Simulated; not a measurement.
## Electron–phonon scattering in TaSiPd in the AlB2 type

The plan: relax TaSiPd in the AlB2 type, check its phonons, and, if the lattice is stable, compute its Eliashberg function and ρ(T).

Main program and level: unnamed code; DFT PBE, scalar-relativistic, plane waves, PAW; PAW set soft_1.

The structure was built from a prototype and need not be the compound's stable phase.

### 1. Starting point

It takes space group P-6m2 (No. 187, hexagonal). Conventional cell: a = 3.874 Å, b = 3.874 Å, c = 4.067 Å, α = 90.00°, β = 90.00°, γ = 120.00°. Nearest to Ta lie 6 Si at 3.02 Å and 6 Pd at 3.02 Å. Nearest to Si lie 3 Pd at 2.24 Å and 6 Ta at 3.02 Å. Nearest to Pd lie 3 Si at 2.24 Å and 6 Ta at 3.02 Å. Farther neighbours are not listed.

### 2. Relaxation

Lattice constant and positions set the bands and the force constants, so the cell is relaxed first.

The input, input.yaml:

```yaml
crystal:
  lattice:
    - [3.8735, 0.0, 0.0]
    - [-1.93675, 3.35455, 0.0]
    - [0.0, 0.0, 4.06718]
  atoms:
    - { symbol: Ta, position: [0.0, 0.0, 0.0] }
    - { symbol: Si, position: [0.33333333, 0.66666667, 0.5] }
    - { symbol: Pd, position: [0.66666667, 0.33333333, 0.5] }
kpoints:
  mp_grid: { grid: [9, 9, 8] }
hamiltonian:
  xc: pbe
  pseudopotentials: { kind: paw, paw: { folder: soft_1 } }
scf:
  occupations: { method: gaussian, width: 0.1 }
output:
  forces: true
  stress: true
  eigenvalues: true
relax:
  adjacent_minimum: "off"
  f_tol: 0.005
  max_steps: 80
  cell: { stress_tol: 0.05 }
```

Started as:

```bash
$ dft run input.yaml --threads 4 --pin off --max-ram 12288MiB --backend cpu --events-out ev --progress --plain --runs-dir out
```

Numbers of over 12 decimals in the logs are rounded to 6 here.

The log of the run:

```text
Engine: dft, x86_64-unknown-linux-gnu
Pseudopotentials: kind: paw
Pseudopotential: Ta, paw, valence charge 13, recommended cutoff 420 eV (normal), soft_1/Ta.paw
Pseudopotential: Si, paw, valence charge 4, recommended cutoff 420 eV (normal), soft_1/Si.paw
Pseudopotential: Pd, paw, valence charge 18, recommended cutoff 420 eV (normal), soft_1/Pd.paw
Functional definition: PBE
  parameter kappa = 0.804
  parameter beta = 0.066725
  exchange = pbe_x(kappa = kappa, mu = beta*pi^2/3)
  correlation = pbe_c(beta = beta)
Crystal: 3 atoms, lattice volume = 52.848 Å³
Basis set: ecut = 420 eV, 1033 PW (Γ), exchange–correlation on 54×54×60 points (8 copies of the dense FFT grid, shifted against one another)
Bands: 22, of which v1, the nominal top of the filled ones, is band 18 counted from 1 (17 counted from 0)
Symmetry: 12 space group operations
Space group: P-6m2 (ITA 187), of the structure as read, at distance tolerance 3.8e-5 Å
k-points: 60 of 648 (time reversal used)
Non-local potential: Ta, projectors of the file, l = 0: 3, l = 1: 2, l = 2: 2, l = 3: 1
Non-local potential: Si, projectors of the file, l = 0: 2, l = 1: 2, l = 2: 1
Non-local potential: Pd, projectors of the file, l = 0: 2, l = 1: 2, l = 2: 2, l = 3: 1
PAW form: soft (Blöchl's): semilocal exchange-correlation on the pseudo side does not see the compensation charge
PAW one-centre angular grid: Ta, 590 points (default); XC on 64 Gauss nodes
PAW one-centre angular grid: Si, 110 points (default); XC on 64 Gauss nodes
PAW one-centre angular grid: Pd, 590 points (default); XC on 64 Gauss nodes
Initial density: superposition of atomic densities (chi_scale 0.1, normalization cell, long waves kept (reshape's long-wave potential 0.00 eV rms))
Initial wavefunctions: pseudopotential atomic-orbital guess
Functional: x = pbe(κ = 0.804, μ = 0.219515), c = pbe(β = 0.066725)
SCF iter   1: F=—  HF=-17553.228303 eV  |F-HF|=—  |Δ(HF+E_count)|=         —  Δρ=3.55e-1  dr2=1.17e2  ethr=3.10e-3  ⟨swp⟩=5.5  Hψ=6016  notcnv=0
preconditioner: auto → Kerker (q_TF=auto, 2.547 Å⁻¹)  [metal: Δε(μ)=0.057 eV  Ē_g=5.430 eV  σ=0.100 eV  W_gap=0.31  n_scr=20 (ndim 8)  ℏωp=22.3 eV  f_vac=0.000  D(μ)=2.84/eV (n_scr^D=22)]
SCF iter   2: F=—  HF=-17544.564306 eV  |F-HF|=—  |Δ(HF+E_count)|=    8.66e0  Δρ=1.47e-1  dr2=2.20e1  ethr=3.10e-3  ⟨swp⟩=3.0  Hψ=3320  notcnv=0  defer=2
SCF iter   3: F=—  HF=-17542.427326 eV  |F-HF|=—  |Δ(HF+E_count)|=    2.14e0  Δρ=4.07e-2  dr2=2.19e0  ethr=3.10e-3  ⟨swp⟩=2.3  Hψ=2555  notcnv=0  defer=4
SCF iter   4: F=—  HF=-17542.099450 eV  |F-HF|=—  |Δ(HF+E_count)|=   3.28e-1  Δρ=9.40e-3  dr2=9.38e-2  ethr=3.10e-3  ⟨swp⟩=2.0  Hψ=2022  notcnv=0  defer=6
SCF iter   5: F=—  HF=-17542.089802 eV  |F-HF|=—  |Δ(HF+E_count)|=   9.65e-3  Δρ=4.08e-3  dr2=2.23e-2  ethr=2.68e-4  ⟨swp⟩=1.0  Hψ=1418  notcnv=0  defer=6
SCF iter   6: F=—  HF=-17542.085763 eV  |F-HF|=—  |Δ(HF+E_count)|=   4.04e-3  Δρ=8.15e-4  dr2=7.07e-4  ethr=6.37e-5  ⟨swp⟩=2.0  Hψ=1507  notcnv=0  defer=6
SCF iter   7: F=—  HF=-17542.085684 eV  |F-HF|=—  |Δ(HF+E_count)|=   7.88e-5  Δρ=1.54e-4  dr2=2.03e-5  ethr=2.02e-6  ⟨swp⟩=2.1  Hψ=1792  notcnv=0  defer=6
SCF iter   8: F=—  HF=-17542.085691 eV  |F-HF|=—  |Δ(HF+E_count)|=   6.19e-6  Δρ=3.20e-5  dr2=7.32e-7  ethr=5.81e-8  ⟨swp⟩=2.3  Hψ=2033  notcnv=0  defer=6
SCF iter   9: F=-17542.085691 eV  HF=-17542.085691 eV  |F-HF|=2.22e-8  |Δ(HF+E_count)|=   1.14e-7  Δρ=6.65e-6  dr2=4.05e-8  ethr=2.86e-10  ⟨swp⟩=5.7  Hψ=5800  notcnv=0
SCF 1 converged in 9 iterations: F = -17542.085691 eV  dr2 = 4.05e-8
  greatest PAW one-centre occupation: 0.999 electrons in one spin orbital (limit 2), on the Pd atom at site 2 (counted from 0), in its partial waves of l = 0
relax step   1: F+E_penalty+E_count = -17542.08569053 eV  Δ(F+E_penalty+E_count) = +0.000e0 eV  max|allowed force component| = 1.480e-16 eV/Å  Δτ_max = 0.0000 Å  P = -7.259 GPa  Ω = 52.848 Å³  (9 SCF iters, dr2 threshold 1.00e-7 eV, accepted)
Crystal: 3 atoms, lattice volume = 50.498 Å³
Basis set: ecut = 420 eV, 997 PW (Γ), exchange–correlation on 54×54×60 points (8 copies of the dense FFT grid, shifted against one another)
Initial density: handed on by an earlier stage of this run
Initial wavefunctions: those handed on with the density
iter 1 solved again at ethr=3.34e-4 eV; its pass at ethr=3.10e-3 eV (dr2=1.17e-1 eV) is discarded
SCF iter   1: F=—  HF=-17542.435399 eV  |F-HF|=—  |Δ(HF+E_count)|=         —  Δρ=1.16e-2  dr2=1.16e-1  ethr=3.34e-4  ⟨swp⟩=1.0  Hψ=7173  notcnv=0
preconditioner: auto → Kerker (q_TF=auto, 2.567 Å⁻¹)  [metal: Δε(μ)=0.085 eV  Ē_g=6.364 eV  σ=0.100 eV  W_gap=0.43  n_scr=20 (ndim 8)  ℏωp=22.8 eV  f_vac=0.000  D(μ)=1.67/eV (n_scr^D=8)]
SCF iter   2: F=—  HF=-17542.420431 eV  |F-HF|=—  |Δ(HF+E_count)|=   1.50e-2  Δρ=5.00e-3  dr2=2.34e-2  ethr=3.32e-4  ⟨swp⟩=1.0  Hψ=1321  notcnv=0
SCF iter   3: F=—  HF=-17542.416533 eV  |F-HF|=—  |Δ(HF+E_count)|=   3.90e-3  Δρ=1.20e-3  dr2=1.20e-3  ethr=6.68e-5  ⟨swp⟩=1.9  Hψ=1551  notcnv=0
SCF iter   4: F=—  HF=-17542.416356 eV  |F-HF|=—  |Δ(HF+E_count)|=   1.77e-4  Δρ=2.17e-4  dr2=1.77e-5  ethr=3.43e-6  ⟨swp⟩=2.2  Hψ=1869  notcnv=0
SCF iter   5: F=—  HF=-17542.416342 eV  |F-HF|=—  |Δ(HF+E_count)|=   1.45e-5  Δρ=3.62e-5  dr2=1.01e-6  ethr=5.06e-8  ⟨swp⟩=2.1  Hψ=1875  notcnv=0
SCF iter   6: F=-17542.416342 eV  HF=-17542.416342 eV  |F-HF|=8.59e-9  |Δ(HF+E_count)|=   1.33e-7  Δρ=8.17e-6  dr2=4.03e-8  ethr=8.57e-10  ⟨swp⟩=5.3  Hψ=5379  notcnv=0
SCF 2 converged in 6 iterations: F = -17542.416342 eV  dr2 = 4.03e-8
relax step   2: F+E_penalty+E_count = -17542.41634170 eV  Δ(F+E_penalty+E_count) = -3.307e-1 eV  max|allowed force component| = 6.168e-17 eV/Å  Δτ_max = 0.0000 Å  P = -2.638 GPa  Ω = 50.498 Å³  energy of the carried Pulay correction = +4.087e-4 eV  (6 SCF iters, dr2 threshold 3.00e-7 eV, accepted)
Crystal: 3 atoms, lattice volume = 49.352 Å³
Basis set: ecut = 420 eV, 961 PW (Γ), exchange–correlation on 54×54×60 points (8 copies of the dense FFT grid, shifted against one another)
iter 1 solved again at ethr=1.44e-4 eV; its pass at ethr=3.10e-3 eV (dr2=5.05e-2 eV) is discarded
SCF iter   1: F=—  HF=-17542.687014 eV  |F-HF|=—  |Δ(HF+E_count)|=         —  Δρ=7.92e-3  dr2=5.05e-2  ethr=1.44e-4  ⟨swp⟩=1.0  Hψ=7248  notcnv=0
preconditioner: auto → Kerker (q_TF=auto, 2.576 Å⁻¹)  [metal: Δε(μ)=0.089 eV  Ē_g=6.466 eV  σ=0.100 eV  W_gap=0.41  n_scr=20 (ndim 8)  ℏωp=23.0 eV  f_vac=0.000  D(μ)=1.93/eV (n_scr^D=20)]
SCF iter   2: F=—  HF=-17542.680622 eV  |F-HF|=—  |Δ(HF+E_count)|=   6.39e-3  Δρ=3.98e-3  dr2=1.33e-2  ethr=1.44e-4  ⟨swp⟩=1.0  Hψ=1320  notcnv=0
[...]
[... from here on, the SCF cycles and remarks between the steps are left out ...]
relax step   4: F+E_penalty+E_count = -17542.85654224 eV  Δ(F+E_penalty+E_count) = -1.785e-1 eV  max|allowed force component| = 2.220e-16 eV/Å  Δτ_max = 0.0000 Å  P = +0.499 GPa  Ω = 47.897 Å³  energy of the carried Pulay correction = +8.513e-4 eV  (6 SCF iters, dr2 threshold 3.00e-7 eV, accepted)
relax step   5: F+E_penalty+E_count = -17543.03868171 eV  Δ(F+E_penalty+E_count) = -1.821e-1 eV  max|allowed force component| = 1.665e-16 eV/Å  Δτ_max = 0.0000 Å  P = -0.510 GPa  Ω = 47.251 Å³  energy of the carried Pulay correction = +9.459e-4 eV  (6 SCF iters, dr2 threshold 3.00e-7 eV, accepted)
relax step   6: F+E_penalty+E_count = -17543.22520991 eV  Δ(F+E_penalty+E_count) = -1.865e-1 eV  max|allowed force component| = 1.357e-16 eV/Å  Δτ_max = 0.0000 Å  P = +1.165 GPa  Ω = 46.078 Å³  energy of the carried Pulay correction = +1.153e-3 eV  (6 SCF iters, dr2 threshold 3.00e-7 eV, accepted)
relax step   7: F+E_penalty+E_count = -17543.29790222 eV  Δ(F+E_penalty+E_count) = -7.269e-2 eV  max|allowed force component| = 1.087e-16 eV/Å  Δτ_max = 0.0000 Å  P = +1.517 GPa  Ω = 45.467 Å³  energy of the carried Pulay correction = +1.244e-3 eV  (6 SCF iters, dr2 threshold 3.00e-7 eV, accepted)
relax step   8: F+E_penalty+E_count = -17543.30239817 eV  Δ(F+E_penalty+E_count) = -4.496e-3 eV  max|allowed force component| = 9.406e-17 eV/Å  Δτ_max = 0.0000 Å  P = -0.217 GPa  Ω = 45.905 Å³  energy of the carried Pulay correction = +1.157e-3 eV  (6 SCF iters, dr2 threshold 3.00e-7 eV, accepted)
relax step   9: F+E_penalty+E_count = -17543.30244092 eV  Δ(F+E_penalty+E_count) = -4.274e-5 eV  max|allowed force component| = 1.542e-16 eV/Å  Δτ_max = 0.0000 Å  P = -0.009 GPa  Ω = 45.858 Å³  energy of the carried Pulay correction = +1.167e-3 eV  (6 SCF iters, dr2 threshold 1.22e-7 eV, accepted)
relax step  10: F+E_penalty+E_count = -17543.30378854 eV  Δ(F+E_penalty+E_count) = -1.348e-3 eV  max|allowed force component| = 1.727e-16 eV/Å  Δτ_max = 0.0000 Å  P = +0.087 GPa  Ω = 45.858 Å³  stress off target by 1.42e-1 GPa  SCF on the basis re-selected at this cell (its energy is not comparable with the rows above)  (6 SCF iters)
relax step  11: F+E_penalty+E_count = -17543.30380425 eV  Δ(F+E_penalty+E_count) = -1.572e-5 eV  max|allowed force component| = 1.573e-16 eV/Å  Δτ_max = 0.0000 Å  P = +0.005 GPa  Ω = 45.872 Å³  energy of the carried Pulay correction = -4.122e-6 eV  (6 SCF iters, dr2 threshold 5.02e-8 eV, accepted)
iter 1 solved again at ethr=2.92e-8 eV; its pass at ethr=3.10e-3 eV (dr2=1.02e-5 eV) is discarded
SCF iter   1: F=—  HF=-17543.303819 eV  |F-HF|=—  |Δ(HF+E_count)|=         —  Δρ=2.05e-6  dr2=7.99e-10  ethr=2.92e-8  ⟨swp⟩=2.9  Hψ=9232  notcnv=0
eigensolver tolerance schedule: the retry pair's looser diagonalisation over-reported the residual by 12780.66 of it (diagonalisation noise at 0.14 of the residual, at the tolerance the schedule requests for it); recorded, not acted on — ethr = c·dr2/N_el stays at c = 1.0e-1
SCF iter   2: F=—  HF=-17543.303808 eV  |F-HF|=—  |Δ(HF+E_count)|=   1.04e-5  Δρ=1.05e-6  dr2=3.11e-10  ethr=2.28e-12  ⟨swp⟩=3.0  Hψ=3200  notcnv=0
SCF iter   3: F=—  HF=-17543.303808 eV  |F-HF|=—  |Δ(HF+E_count)|=  1.46e-11  Δρ=6.61e-7  dr2=9.88e-11  ethr=1.00e-12  ⟨swp⟩=1.0  Hψ=1320  notcnv=0
iter 4 did not close the SCF: its close was put off for the readings that it lacked (scf_convergence_deferred on its scf_iter line)
SCF iter   4: F=-17543.303808 eV  HF=-17543.303808 eV  |F-HF|=7.28e-12  |Δ(HF+E_count)|=  1.46e-11  Δρ=1.95e-7  dr2=8.93e-12  ethr=1.00e-12  ⟨swp⟩=1.0  Hψ=1320  notcnv=0
iter 5 did not close the SCF: its close was put off for the readings that it lacked (scf_convergence_deferred on its scf_iter line)
SCF iter   5: F=-17543.303808 eV  HF=-17543.303808 eV  |F-HF|=3.64e-12  |Δ(HF+E_count)|=  7.28e-12  Δρ=1.92e-8  dr2=1.47e-13  ethr=1.00e-12  ⟨swp⟩=1.0  Hψ=1320  notcnv=0
iter 6 did not close the SCF: its close was put off for the readings that it lacked (scf_convergence_deferred on its scf_iter line)
SCF iter   6: F=-17543.303808 eV  HF=-17543.303808 eV  |F-HF|=0.00e0  |Δ(HF+E_count)|=    0.00e0  Δρ=5.47e-9  dr2=1.13e-14  ethr=1.00e-12  ⟨swp⟩=1.0  Hψ=1320  notcnv=0
iter 7 did not close the SCF: its close was put off for the readings that it lacked (scf_convergence_deferred on its scf_iter line)
SCF iter   7: F=-17543.303808 eV  HF=-17543.303808 eV  |F-HF|=1.09e-11  |Δ(HF+E_count)|=    0.00e0  Δρ=3.65e-9  dr2=3.97e-15  ethr=1.00e-12  ⟨swp⟩=1.0  Hψ=1320  notcnv=0
SCF iter   8: F=-17543.303808 eV  HF=-17543.303808 eV  |F-HF|=3.64e-12  |Δ(HF+E_count)|=  7.28e-12  Δρ=1.45e-9  dr2=5.50e-16  ethr=1.00e-12  ⟨swp⟩=2.0  Hψ=3803  notcnv=0
SCF 12 converged in 8 iterations: F = -17543.303808 eV  dr2 = 5.50e-16
relax step  12: F+E_penalty+E_count = -17543.30380820 eV  Δ(F+E_penalty+E_count) = -3.948e-6 eV  max|allowed force component| = 1.634e-16 eV/Å  Δτ_max = 0.0000 Å  P = +0.005 GPa  Ω = 45.872 Å³  stress off target by 1.15e-2 GPa  SCF on the basis re-selected at this cell (its energy is not comparable with the rows above)  (8 SCF iters)
basis re-selected at this cell: Δ(F+E_penalty+E_count) = -3.948e-6 eV, ΔP = -0.000 GPa vs the last step (what re-selecting the basis moved, of the pressure what is left beyond the Pulay correction that the steps carried, after the strain that the cell walked since its last selection, with what the two solves' SCF thresholds leave and, on support functions, any second-order correction that the steps lacked; it is no m [...]
SCF converged after 8 iterations
Free energy (F): -17543.303808 eV
Harris-Foulkes:  -17543.303808 eV  (|F-HF|=3.64e-12)
Internal energy: -17543.291890 eV  (E = F + TS)
E sigma→0 (E₀):  -17543.297849 eV
Entropy (-TS):   -0.011918 eV (-3.973 meV/atom)
Fermi energy:    17.877074 eV
--- Per-component energies (eV) ---
  E_band       = -282.827616
  E_kinetic    = 883.591996
  E_local      = -3083.633415  (includes V_loc(G=0)·N_el)
  E_nonlocal   = 379.131064
  E_hartree    = 1263.367221
  E_xc         = -518.166645
  E_vxc        = -459.369193  (∫ρ·V_xc dr)
  E_paw        = -12625.707989  (= ΣΔE_a)
  E_vpaw       = -529.282876  (= ΣTr[D̂ρ^β])
  E_aug_tail   = 0.000365  (compensation charges beyond the density's cutoff)
  E_ewald      = -3841.874487
  E_smearing   = -0.011918  (= −TS)
  E_closure    = -0.000000  (closes the sum)
  Σ components = -17543.303808   (vs F -17543.303808, Δ=0.00e0)
--- Forces (eV/Å), atoms counted from 1 ---
  atom   1  Ta     0.00000000    -0.00000000    -0.00000000
  atom   2  Si     0.00000000    -0.00000000    -0.00000000
  atom   3  Pd     0.00000000     0.00000000     0.00000000
  max |Σ_I F_I| component: 3.65e-16 eV/Å
--- Stress (GPa, compression-positive) ---
        0.011517       0.000000       0.000000
       -0.000000       0.011517       0.000000
        0.000000       0.000000      -0.008932
  P = ⅓ Tr σ = 0.0047 GPa (0.047 kbar)
--- Band table (eV; the first three rows and the last of 60) ---
  k-point 0: bands = [... 14 lower, 15.2362, 15.5081, 15.5081, 19.6534, 20.4176, 20.4176, 21.4821, 21.4821]
  k-point 1: bands = [... 14 lower, 15.7837, 15.9671, 15.9671, 19.4034, 19.4034, 19.7476, 20.7093, 22.7719]
  k-point 2: bands = [... 14 lower, 16.7314, 16.7314, 16.8114, 18.5045, 18.5045, 18.9431, 20.3765, 23.0203]
  k-point 59: bands = [... 14 lower, 14.9277, 15.9487, 16.7234, 16.8463, 19.7107, 19.8978, 20.6037, 21.2573]
--- Relaxed structure (10 steps of the walk, 10 accepted, 2 SCFs on fresh bases) ---
  F+E_penalty+E_count = -17543.30380820 eV   max|allowed force component| = 1.634e-16 eV/Å   (the final SCF, on the basis selected at the relaxed cell)
  cell:  # Å, volume = 45.8725 Å³
    - [4.266053, 0, 0.0]
    - [-2.133026, 3.694510, 0.0]
    - [0.0, 0.0, 2.910509]
  atoms:
    - { symbol: Ta, position: [0, 0, 0.0] }
    - { symbol: Si, position: [0.333333, 0.666667, 0.5] }
    - { symbol: Pd, position: [0.666667, 0.333333, 0.5] }
```

Elapsed: 35 s, on 4 threads of Intel Xeon Platinum 8259CL at 2.50GHz (Skylake/Cascade Lake), shared host; peak memory 0.53 GiB.

Relaxation path:

```
step  energy less that of the first step (eV)  largest force component (eV/Å)  pressure (GPa)  volume (Å³)
   1                                   0.0000                          0.0000           -7.26        52.85
   2                                  -0.3307                          0.0000           -2.64        50.50
   3                                  -0.5924                          0.0000           -1.84        49.35
   4                                  -0.7709                          0.0000            0.50        47.90
   5                                  -0.9530                          0.0000           -0.51        47.25
   6                                  -1.1395                          0.0000            1.16        46.08
   7                                  -1.2122                          0.0000            1.52        45.47
   8                                  -1.2167                          0.0000           -0.22        45.90
   9                                  -1.2167                          0.0000           -0.01        45.86
 10*                                  -1.2181                          0.0000            0.09        45.86
  11                                  -1.2181                          0.0000            0.00        45.87
 12*                                  -1.2181                          0.0000            0.00        45.87
```

Relaxation steps marked * repeat the geometry before them on a plane-wave basis chosen anew for their cell, so energy and pressure can jump there.

The run keeps the 12 symmetry operations that it works with, so distortions that break them were not tested.

```
     cell as run  before  after   change
           a (Å)   3.873  4.266  +10.1 %
           b (Å)   3.874  4.266  +10.1 %
           c (Å)   4.067  2.911  -28.4 %
volume (Å³/atom)   17.62  15.29  -13.2 %
```

Final coordinates:

```
Ta Si Pd
1.0
     4.26605    0.00000    0.00000
    -2.13303    3.69451    0.00000
     0.00000    0.00000    2.91051
Ta Si Pd
1 1 1
Direct
  0.00000 0.00000 0.00000
  0.33333 0.66667 0.50000
  0.66667 0.33333 0.50000
```

This step gave:

```
pressure          : 0.004701 GPa
volume per atom   : 15.29 Å³/atom
metallic on mesh  : yes
gap on the k-mesh : 0 eV
```

The largest force is now zero by symmetry and the largest stress component 0.012 GPa.

### 3. Relaxing cell and atoms

The relaxation is repeated from the new cell as a check.

input.yaml, the sections that differ from step 2:

```yaml
crystal:
  lattice:
    - [4.2660525485, 0.0, 0.0]
    - [-2.1330262742, 3.6945098809, 0.0]
    - [0.0, 0.0, 2.9105093321]
  atoms:
    - { symbol: Ta, position: [0.0, 0.0, 0.0] }
    - { symbol: Si, position: [0.3333333333, 0.6666666667, 0.5] }
    - { symbol: Pd, position: [0.6666666667, 0.3333333333, 0.5] }
kpoints:
  mp_grid: { grid: [9, 9, 10] }
# hamiltonian, scf, output, relax: as in step 2
```

The log of the run:

```text
[the first part of the log is left out]
  E_vxc        = -459.366876  (∫ρ·V_xc dr)
  E_paw        = -12625.691751  (= ΣΔE_a)
  E_vpaw       = -529.254896  (= ΣTr[D̂ρ^β])
  E_aug_tail   = 0.000364  (compensation charges beyond the density's cutoff)
  E_ewald      = -3842.223857
  E_smearing   = -0.009747  (= −TS)
  E_closure    = 0.000000  (closes the sum)
  Σ components = -17543.305296   (vs F -17543.305296, Δ=0.00e0)
[...]
--- Stress (GPa, compression-positive) ---
       -0.014644      -0.000000      -0.000000
       -0.000000      -0.014644       0.000000
       -0.000000       0.000000      -0.018680
  P = ⅓ Tr σ = -0.0160 GPa (-0.160 kbar)
--- Band table (eV; the first three rows and the last of 72) ---
[...]
--- Relaxed structure (4 steps of the walk, 3 accepted, 1 SCFs on fresh bases) ---
[...]
cell:  # Å, volume = 45.8915 Å³
    - [4.257226, -2.8807858602825507e-11, 1.9727826341161995e-19]
    - [-2.128613, 3.686866, 0]
    - [1.3459286310956583e-19, 0, 2.923805]
  atoms:
    - { symbol: Ta, position: [0, 0, 0] }
    - { symbol: Si, position: [0.333333, 0.666667, 0.500000] }
    - { symbol: Pd, position: [0.666667, 0.333333, 0.500000] }
```

Wall time 15 s (4 threads); peak memory 0.51 GiB; 58 s of CPU time.

The steps of the relaxation:

```
step  energy less that of the first step (eV)  largest force component (eV/Å)  pressure (GPa)  volume (Å³)
   1                                   0.0000                          0.0000           -0.05        45.87
   2                                  -0.0005                          0.0000           -0.42        45.98
   3                                  -0.0005                          0.0000            0.48        45.79
   4                                  -0.0006                          0.0000           -0.02        45.89
   5                                  -0.0006                          0.0000           -0.02        45.89
```

The log counts 1 steps on a newly chosen plane-wave basis, not all of them marked here; energy and pressure can jump at such steps. Relaxation step 3 was tried and not accepted.

```
conventional cell, symmetrised  before  after  change
                         a (Å)   4.266  4.257  -0.2 %
                         b (Å)   4.266  4.257  -0.2 %
                         c (Å)   2.911  2.924  +0.5 %
              volume (Å³/atom)   15.29  15.30  +0.0 %
```

Final coordinates:

```cif
data_structure
_symmetry_space_group_name_H-M 'P 1'
_symmetry_Int_Tables_number 1
_cell_length_a 4.2572
_cell_length_b 4.2572
_cell_length_c 2.9238
_cell_angle_alpha 90.000
_cell_angle_beta 90.000
_cell_angle_gamma 120.000
_cell_volume 45.89
loop_
_atom_site_label
_atom_site_type_symbol
_atom_site_fract_x
_atom_site_fract_y
_atom_site_fract_z
_atom_site_occupancy
Ta1 Ta 0.00000 0.00000 0.00000 1
Si2 Si 0.33333 0.66667 0.50000 1
Pd3 Pd 0.66667 0.33333 0.50000 1
```

Numbers from this step:

| Quantity | Value |
| --- | --- |
| pressure | -0.01599 GPa |
| volume per atom | 15.30 Å³/atom |

The largest force is now zero by symmetry and the largest stress component 0.019 GPa.

(Part 1 of 4 ends here.)

[Logs are printed without paths, hosts, clocks, repeated set-up lines and the standing remarks that a program may print on its own settings, such as how far it seeks lower states.]

[Hosts, paths, dates, database ids (printed as entryN), source tags and the programs' standing remarks are cut or masked in the printed files.]
